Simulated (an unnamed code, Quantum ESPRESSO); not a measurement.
# Mode couplings of WC (P-6m2) in a second program

Wanted: phonons, linewidths and couplings of WC (P-6m2) from a second program. The first relaxation steps of the session are not shown, so no cell shown is the starting entry, unless a step says so.

Calculated with the unnamed code and Quantum ESPRESSO 7.5; DFT PBE, scalar-relativistic, plane waves, PAW, in the first sound run; inputs show where later runs differ.

**1. The cell after earlier relaxation steps**

It takes space group P-6m2 (No. 187, hexagonal). Conventional cell: a = 2.922 Å, b = 2.922 Å, c = 2.848 Å, α = 90.00°, β = 90.00°, γ = 120.00°. Nearest to W lie 6 C at 2.21 Å. C has 6 W at 2.21 Å nearest. Farther neighbours are not listed.

**2. Relaxing tightly for phonons**

Residual forces and stress shift phonon frequencies, so the cell is relaxed again, with tight thresholds and the mesh and smearing of this input. Earlier relaxation steps are not shown.

Input file input.yaml:

```yaml
crystal:
  lattice:
    - [2.9217507636, 0.0, 0.0]
    - [-1.4608753818, 2.5303103848, 0.0]
    - [0.0, 0.0, 2.8475047671]
  atoms:
    - { symbol: W, position: [0.0, 0.0, 0.0] }
    - { symbol: C, position: [0.6666666667, 0.3333333333, 0.5] }
kpoints:
  mp_grid: { grid: [12, 12, 10] }
hamiltonian:
  xc: pbe
scf:
  occupations: { method: methfessel_paxton, width: 0.2 }
output:
  forces: true
  stress: true
  eigenvalues: true
relax:
  adjacent_minimum: "off"
  f_tol: 0.001
  max_steps: 60
  cell: { stress_tol: 0.01 }
```

On the command line:

```sh
$ dft run input.yaml --threads 4 --pin off --max-ram 8192MiB --backend cpu --events-out ev --progress --plain --runs-dir out
```

Numbers of over 12 decimals in the logs are rounded to 6 here.

The log of the run:

```text
[the first part of the log is left out]
  E_hartree    = 237.835981
  E_xc         = -316.184799
  E_vxc        = -299.956602  (∫ρ·V_xc dr)
  E_paw        = -8661.040537  (= ΣΔE_a)
  E_vpaw       = -130.921290  (= ΣTr[D̂ρ^β])
  E_aug_tail   = -0.000056  (compensation charges beyond the density's cutoff)
  E_ewald      = -1787.632166
  E_smearing   = 0.000904  (= −TS)
  E_closure    = 0.000000  (closes the sum)
  Σ components = -10636.061100   (vs F -10636.061100, Δ=0.00e0)
--- Forces (eV/Å), atoms counted from 1 ---
  atom   1  W     -0.00000000     0.00000000     0.00000000
  atom   2  C      0.00000000     0.00000000     0.00000000
  max |Σ_I F_I| component: 5.92e-16 eV/Å
--- Stress (GPa, compression-positive) ---
       -0.000337       0.000000      -0.000000
        0.000000      -0.000337      -0.000000
       -0.000000      -0.000000       0.000058
  P = ⅓ Tr σ = -0.0002 GPa (-0.002 kbar)
--- Band table (eV; the first three rows and the last of 114) ---
  k-point 0: bands = ["-53.7209", "-17.7361", "-17.6401", "-17.6401", "5.9113", "16.0146", "16.9572", "16.9572", "20.3418", "23.4119", "23.4119", "25.7839", "25.7839"]
  k-point 1: bands = ["-53.7172", "-17.8074", "-17.6340", "-17.6340", "6.1501", "15.8772", "17.0661", "17.0661", "20.3241", "22.6582", "22.6582", "26.1948", "26.1948"]
  k-point 2: bands = ["-53.7075", "-17.9905", "-17.6179", "-17.6179", "6.8265", "15.2397", "17.3703", "17.3703", "20.7075", "21.4220", "21.4220", "26.3329", "26.3329"]
  k-point 113: bands = ["-53.6221", "-18.2661", "-18.1088", "-18.0609", "9.3749", "13.1515", "14.9021", "18.6316", "19.6081", "24.5604", "26.4660", "27.6910", "29.2390"]
--- Relaxed structure (3 steps of the walk, 2 accepted, 1 SCFs on fresh bases) ---
  F+E_penalty+E_count = -10636.06109990 eV   max|allowed force component| = 2.220e-16 eV/Å   (the final SCF, on the basis selected at the relaxed cell)
  cell:  # Å, volume = 21.0530 Å³
    - [2.921776, 0.0, 0.0]
    - [-1.460888, 2.530333, 0.0]
    - [0.0, 0.0, 2.847664]
  atoms:
    - { symbol: W, position: [-3.7007434155248937e-17, 0, 0.0] }
    - { symbol: C, position: [0.666667, 0.333333, 0.500000] }
```

The job ended after 5.9 s (4 threads of Arm Neoverse N1, shared host; peak memory 0.34 GiB; 22 s of CPU time).

Little changed from the start: no atom moved by 0.005 Å and no cell edge by 0.1 %.

Numbers from this step:

| Property | Result |
| --- | --- |
| pressure | -2.06e-4 GPa |
| volume per atom | 10.53 Å³ |
| metallic on mesh | yes |
| gap on the k-mesh | 0 eV |

The largest force is now zero by symmetry and the largest stress component 3.4e-4 GPa.

**3. Ground state with pw.x**

ph.x needs a tightly converged ground state on the same k mesh; the cell is that of the step before.

This step: DFT PBE, scalar-relativistic, plane waves, GBRV ultrasoft pseudopotentials (Quantum ESPRESSO 7.5).

Input file pw.in:

```
 &control
    calculation='scf',
    prefix='x',
    outdir='./tmp',
    pseudo_dir='./pseudo',
    tprnfor=.true.,
    tstress=.true.,
 /
 &system
    ibrav=4,
    celldm(1)=5.52135736,
    celldm(3)=0.97463449,
    nat=2,
    ntyp=2,
    ecutwfc=52.0,
    ecutrho=416.0,
    occupations='smearing',
    smearing='mp',
    degauss=0.01469973,
    nbnd=18,
 /
 &electrons
    conv_thr=1.0d-11,
    mixing_beta=0.5,
 /
ATOMIC_SPECIES
 W     183.8400  W.upf
 C      12.0110  C.upf
ATOMIC_POSITIONS crystal
 W      0.000000000   0.000000000   0.000000000
 C      0.666666667   0.333333333   0.500000000
K_POINTS automatic
 8 8 8 0 0 0
```

On the command line:

```sh
$ OMP_NUM_THREADS=1 mpirun -n 4 pw.x -nk 4 -in pw.in > pw.x.log
```

The log of the run:

```text
Program PWSCF v.7.5

     This program is part of the open-source Quantum ESPRESSO suite
     for quantum simulation of materials; please cite
         "P. Giannozzi et al., J. Phys.:Condens. Matter 21 395502 (2009);
         "P. Giannozzi et al., J. Phys.:Condens. Matter 29 465901 (2017);
         "P. Giannozzi et al., J. Chem. Phys. 152 154105 (2020);
     in publications or presentations arising from this work. More details at

     G-vector sticks info
     --------------------
     sticks:   dense  smooth     PW     G-vecs:    dense   smooth      PW
     Sum         859     433    139                20309     7189    1279

     Using Slab Decomposition

     bravais-lattice index     =            4
     lattice parameter (alat)  =       5.5214  a.u.
     unit-cell volume          =     142.0725 (a.u.)^3
     number of atoms/cell      =            2
     number of atomic types    =            2
     number of electrons       =        18.00
     number of Kohn-Sham states=           18
     kinetic-energy cutoff     =      52.0000  Ry
     charge density cutoff     =     416.0000  Ry
     scf convergence threshold =      1.0E-11
     mixing beta               =       0.5000
     number of iterations used =            8  plain     mixing
     Exchange-correlation= SLA  PW   PBE  PBE
                           (   1   4   3   4   0   0   0)

     celldm(1)=   5.521357  celldm(2)=   0.000000  celldm(3)=   0.974634
     celldm(4)=   0.000000  celldm(5)=   0.000000  celldm(6)=   0.000000

     crystal axes: (cart. coord. in units of alat)
               a(1) = (   1.000000   0.000000   0.000000 )
               a(2) = (  -0.500000   0.866025   0.000000 )
               a(3) = (   0.000000   0.000000   0.974634 )

     reciprocal axes: (cart. coord. in units 2 pi/alat)
               b(1) = (  1.000000  0.577350 -0.000000 )
               b(2) = (  0.000000  1.154701  0.000000 )
               b(3) = (  0.000000 -0.000000  1.026026 )

     PseudoPot. # 1 for W  read from file:
     ./pseudo/W.upf
     Pseudo is Ultrasoft + core correction, Zval = 14.0
     Using radial grid of  923 points,  8 beta functions with:
                l(1) =   0
                l(2) =   0
                l(3) =   0
                l(4) =   1
                l(5) =   1
                l(6) =   2
                l(7) =   2
                l(8) =   3
     Q(r) pseudized with  6 coefficients,  rinner =    1.350   1.350   1.350
                                                       1.350   1.350   1.350
                                                       1.350

     PseudoPot. # 2 for C  read from file:
     ./pseudo/C.upf
     Pseudo is Ultrasoft + core correction, Zval =  4.0
     Using radial grid of  721 points,  4 beta functions with:
                l(1) =   0
                l(2) =   0
                l(3) =   1
                l(4) =   1
     Q(r) pseudized with  8 coefficients,  rinner =    1.100   1.100   1.100

     atomic species   valence    mass     pseudopotential
     W                14.00   183.84000     W ( 1.00)
     C                 4.00    12.01100     C ( 1.00)

     12 Sym. Ops. (no inversion) found

   Cartesian axes

     site n.     atom                  positions (alat units)
         1        W      tau(   1) = (   0.0000000   0.0000000   0.0000000  )
         2        C      tau(   2) = (   0.5000000   0.2886751   0.4873172  )

     number of k points=    50  Methfessel-Paxton smearing, width (Ry)=  0.0147
                       cart. coord. in units 2pi/alat
        k(    1) = (   0.0000000   0.0000000   0.0000000), wk =   0.0039062
        k(    2) = (   0.0000000   0.0000000   0.1282532), wk =   0.0078125
        k(    3) = (   0.0000000   0.0000000   0.2565064), wk =   0.0078125
        k(    4) = (   0.0000000   0.0000000   0.3847596), wk =   0.0078125
        k(    5) = (   0.0000000   0.0000000  -0.5130128), wk =   0.0039062
        k(    6) = (   0.0000000   0.1443376   0.0000000), wk =   0.0234375
        k(    7) = (   0.0000000   0.1443376   0.1282532), wk =   0.0468750
        k(    8) = (   0.0000000   0.1443376   0.2565064), wk =   0.0468750
        k(    9) = (   0.0000000   0.1443376   0.3847596), wk =   0.0468750
        k(   10) = (   0.0000000   0.1443376  -0.5130128), wk =   0.0234375
        k(   11) = (   0.0000000   0.2886751   0.0000000), wk =   0.0234375
        k(   12) = (   0.0000000   0.2886751   0.1282532), wk =   0.0468750
        k(   13) = (   0.0000000   0.2886751   0.2565064), wk =   0.0468750
        k(   14) = (   0.0000000   0.2886751   0.3847596), wk =   0.0468750
        k(   15) = (   0.0000000   0.2886751  -0.5130128), wk =   0.0234375
        k(   16) = (   0.0000000   0.4330127   0.0000000), wk =   0.0234375
[...]
k(   43) = (   0.2500000   0.4330127   0.2565064), wk =   0.0468750
        k(   44) = (   0.2500000   0.4330127   0.3847596), wk =   0.0468750
        k(   45) = (   0.2500000   0.4330127  -0.5130128), wk =   0.0234375
        k(   46) = (   0.2500000   0.5773503   0.0000000), wk =   0.0234375
        k(   47) = (   0.2500000   0.5773503   0.1282532), wk =   0.0468750
        k(   48) = (   0.2500000   0.5773503   0.2565064), wk =   0.0468750
        k(   49) = (   0.2500000   0.5773503   0.3847596), wk =   0.0468750
        k(   50) = (   0.2500000   0.5773503  -0.5130128), wk =   0.0234375

     Dense  grid:    20309 G-vectors     FFT dimensions: (  36,  36,  36)

     Smooth grid:     7189 G-vectors     FFT dimensions: (  25,  25,  25)

     Initial potential from superposition of free atoms

     starting charge      17.8996, renormalised to      18.0000

     negative rho (up, down):  6.445E-02 0.000E+00
     Starting wfcs are   17 randomized atomic wfcs +    1 random wfcs

     Self-consistent Calculation

     iteration #  1     ecut=    52.00 Ry     beta= 0.50
     Davidson diagonalization with overlap
     ethr =  1.00E-02,  avg # of iterations =  3.6

     negative rho (up, down):  6.583E-02 0.000E+00

     total energy              =    -170.46775728 Ry
     estimated scf accuracy    <       0.48881224 Ry

     iteration #  2     ecut=    52.00 Ry     beta= 0.50
     Davidson diagonalization with overlap
     ethr =  2.72E-03,  avg # of iterations =  1.8

     negative rho (up, down):  6.748E-02 0.000E+00

     total energy              =    -170.60606040 Ry
     estimated scf accuracy    <       0.25518162 Ry

     iteration #  3     ecut=    52.00 Ry     beta= 0.50
     Davidson diagonalization with overlap
     ethr =  1.42E-03,  avg # of iterations =  1.0
[...]
iteration #  7     ecut=    52.00 Ry     beta= 0.50
     Davidson diagonalization with overlap
     ethr =  1.53E-09,  avg # of iterations =  3.5

     negative rho (up, down):  6.934E-02 0.000E+00

     total energy              =    -170.65355560 Ry
     estimated scf accuracy    <       0.00000003 Ry

     iteration #  8     ecut=    52.00 Ry     beta= 0.50
     Davidson diagonalization with overlap
     ethr =  1.43E-10,  avg # of iterations =  1.4

     negative rho (up, down):  6.933E-02 0.000E+00

     total energy              =    -170.65355560 Ry
     estimated scf accuracy    <          8.1E-10 Ry

     iteration #  9     ecut=    52.00 Ry     beta= 0.50
     Davidson diagonalization with overlap
     ethr =  4.48E-12,  avg # of iterations =  2.8

     negative rho (up, down):  6.933E-02 0.000E+00

     total energy              =    -170.65355560 Ry
     estimated scf accuracy    <          1.7E-11 Ry

     iteration # 10     ecut=    52.00 Ry     beta= 0.50
     Davidson diagonalization with overlap
     ethr =  1.00E-13,  avg # of iterations =  3.1

     negative rho (up, down):  6.933E-02 0.000E+00

     End of self-consistent calculation

          k = 0.0000 0.0000 0.0000 (   889 PWs)   bands (ev):

   -53.7193 -17.7121 -17.6069 -17.6069   5.9597  16.0775  17.0201  17.0201
    20.3900  23.4813  23.4813  25.8412  25.8412  26.5857  34.4891  36.8549
    36.8549  41.0889

          k = 0.0000 0.0000 0.1283 (   889 PWs)   bands (ev):

   -53.7137 -17.8208 -17.5976 -17.5976   6.3298  15.8370  17.1888  17.1888
    20.4090  22.4175  22.4175  26.3586  26.3586  26.8843  35.3072  37.0506
    37.0506  39.9505

          k = 0.0000 0.0000 0.2565 (   906 PWs)   bands (ev):

   -53.7000 -18.0763 -17.5749 -17.5749   7.3474  14.7415  17.6356  17.6356
    20.9329  20.9329  21.2501  26.1756  26.1756  27.6266  36.1385  38.6404
    38.6404  39.1551

          k = 0.0000 0.0000 0.3848 (   930 PWs)   bands (ev):

   -53.6864 -18.3224 -17.5521 -17.5521   8.7818  13.0104  18.1281  18.1281
    19.9903  19.9903  22.9470  25.2728  25.2728  28.7800  34.1237  38.8670
    41.7088  41.7583

          k = 0.0000 0.0000-0.5130 (   912 PWs)   bands (ev):

   -53.6807 -18.4217 -17.5426 -17.5426   9.9082  11.7458  18.3097  18.3097
    19.7484  19.7484  23.9296  24.7810  24.7810  30.1794  31.9683  37.4848
    43.2541  44.3140

          k = 0.0000 0.1443 0.0000 (   899 PWs)   bands (ev):

   -53.7114 -17.7250 -17.6969 -17.6338   6.3537  16.0080  16.7053  17.3879
    19.4149  23.3431  24.5765  25.0896  25.5799  27.6860  33.9527  37.6715
    38.1694  39.3566

          k = 0.0000 0.1443 0.1283 (   897 PWs)   bands (ev):

   -53.7058 -17.8051 -17.7137 -17.6242   6.7016  15.9916  16.6186  17.5070
    19.2620  22.2625  23.5440  25.9488  26.3307  28.0429  34.0264  37.6591
    38.3529  39.8720

          k = 0.0000 0.1443 0.2565 (   903 PWs)   bands (ev):

   -53.6922 -18.0572 -17.6889 -17.6009   7.6436  14.9108  16.9878  17.7641
    19.5015  20.9192  22.7674  26.0717  26.5620  28.7857  34.7442  38.7180
    38.7817  40.4435

          k = 0.0000 0.1443 0.3848 (   904 PWs)   bands (ev):

[...]
41.3898  41.4623

          k = 0.0000 0.1443-0.5130 (   910 PWs)   bands (ev):

[...]
42.4939  44.3848

          k = 0.0000 0.2887 0.0000 (   905 PWs)   bands (ev):

[...]
38.4036  39.6652

          k = 0.0000 0.2887 0.1283 (   896 PWs)   bands (ev):

[...]
39.2877  40.1829

          k = 0.0000 0.2887 0.2565 (   911 PWs)   bands (ev):

[...]
39.1610  41.1833

          k = 0.0000 0.2887 0.3848 (   903 PWs)   bands (ev):

[...]
40.0450  40.5983

          k = 0.0000 0.2887-0.5130 (   904 PWs)   bands (ev):

[...]
39.1709  40.7722

          k = 0.0000 0.4330 0.0000 (   887 PWs)   bands (ev):

[...]
39.1714  40.5405

          k = 0.0000 0.4330 0.1283 (   901 PWs)   bands (ev):

[...]
k = 0.0000 0.4330 0.2565 (   901 PWs)   bands (ev):

[...]
k = 0.0000 0.4330 0.3848 (   904 PWs)   bands (ev):

[...]
k = 0.0000 0.4330-0.5130 (   906 PWs)   bands (ev):

[...]
k = 0.0000-0.5774 0.0000 (   896 PWs)   bands (ev):

[...]
k = 0.0000-0.5774 0.1283 (   896 PWs)   bands (ev):

[...]
k = 0.0000-0.5774 0.2565 (   902 PWs)   bands (ev):

[...]
k = 0.0000-0.5774 0.3848 (   898 PWs)   bands (ev):

[...]
k = 0.0000-0.5774-0.5130 (   900 PWs)   bands (ev):

[...]
k = 0.1250 0.2165-0.5130 (   900 PWs)   bands (ev):

[...]
k = 0.1250 0.3608-0.5130 (   908 PWs)   bands (ev):

[...]
k = 0.1250 0.5052-0.5130 (   900 PWs)   bands (ev):

[...]
k = 0.2500 0.4330 0.0000 (   902 PWs)   bands (ev):

[...]
k = 0.2500 0.4330 0.1283 (   900 PWs)   bands (ev):

[...]
k = 0.2500 0.4330 0.2565 (   892 PWs)   bands (ev):

[...]
38.2199  40.1750

          k = 0.2500 0.4330 0.3848 (   896 PWs)   bands (ev):

[...]
36.8938  39.8786

          k = 0.2500 0.4330-0.5130 (   900 PWs)   bands (ev):

[...]
36.2308  40.4052

          k = 0.2500 0.5774 0.0000 (   904 PWs)   bands (ev):

[...]
39.9309  40.8089

          k = 0.2500 0.5774 0.1283 (   894 PWs)   bands (ev):

   -53.6542 -18.2264 -18.0168 -17.6955   9.8240  14.0901  15.6541  16.6097
    19.6485  22.6464  23.3413  24.5036  28.6414  33.7724  34.1008  36.7437
    38.6507  40.7576

          k = 0.2500 0.5774 0.2565 (   891 PWs)   bands (ev):

   -53.6410 -18.1910 -17.9855 -17.9279   9.6861  14.1809  15.7256  16.1297
    19.4515  23.4725  25.1417  26.0749  27.9061  32.0246  34.0121  36.1302
    37.6468  39.6425

          k = 0.2500 0.5774 0.3848 (   892 PWs)   bands (ev):

   -53.6278 -18.1553 -18.1532 -17.9536   9.4855  13.6615  15.0394  17.6863
    19.6197  24.3312  26.2515  27.0603  28.6181  30.2639  32.9644  34.4423
    37.2367  39.2184

          k = 0.2500 0.5774-0.5130 (   892 PWs)   bands (ev):

   -53.6223 -18.2445 -18.1403 -17.9405   9.3873  13.4379  14.8196  18.5115
    19.6675  24.8162  26.5168  27.1912  29.4603  30.1368  31.6873  33.6289
    36.1745  40.0454

     the Fermi energy is    20.3349 ev

!    total energy              =    -170.65355560 Ry
     estimated scf accuracy    <          1.8E-12 Ry
     smearing contrib. (-TS)   =      -0.00014756 Ry
     internal energy E=F+TS    =    -170.65340804 Ry

     The total energy is F=E-TS. E is the sum of the following terms:
     one-electron contribution =     -11.65898408 Ry
     hartree contribution      =      17.30410059 Ry
     xc contribution           =     -44.90998386 Ry
     ewald contribution        =    -131.38854069 Ry

     convergence has been achieved in  10 iterations

     negative rho (up, down):  6.933E-02 0.000E+00

     Forces acting on atoms (cartesian axes, Ry/au):

     atom    1 type  1   force =    -0.00000000   -0.00000000    0.00000000
     atom    2 type  2   force =    -0.00000000   -0.00000000    0.00000000

     Total force =     0.000000     Total SCF correction =     0.000000

     Computing stress (Cartesian axis) and pressure

     negative rho (up, down):  6.933E-02 0.000E+00
          total   stress  (Ry/bohr**3)                   (kbar)     P=        3.55
   0.00005349   0.00000000   0.00000000            7.87        0.00        0.00
   0.00000000   0.00005349   0.00000000            0.00        7.87        0.00
   0.00000000   0.00000000  -0.00003452            0.00        0.00       -5.08

     Writing all to output data dir ./tmp/x.save/ :
     XML data file, charge density, pseudopotentials, collected wavefunctions

   JOB DONE.
```

Hardware: 4 MPI ranks.

Numbers from this step:

* pressure: 0.3553 GPa

With these potentials, mesh and smearing the cell is at 0.36 GPa.

[end of part 1 of 6]

[Logs are printed without paths, hosts, clocks, repeated set-up lines and the standing remarks that a program may print on its own settings, such as how far it seeks lower states.]

[Hosts, paths, dates, database ids (printed as entryN), source tags and the programs' standing remarks are cut or masked in the printed files.]
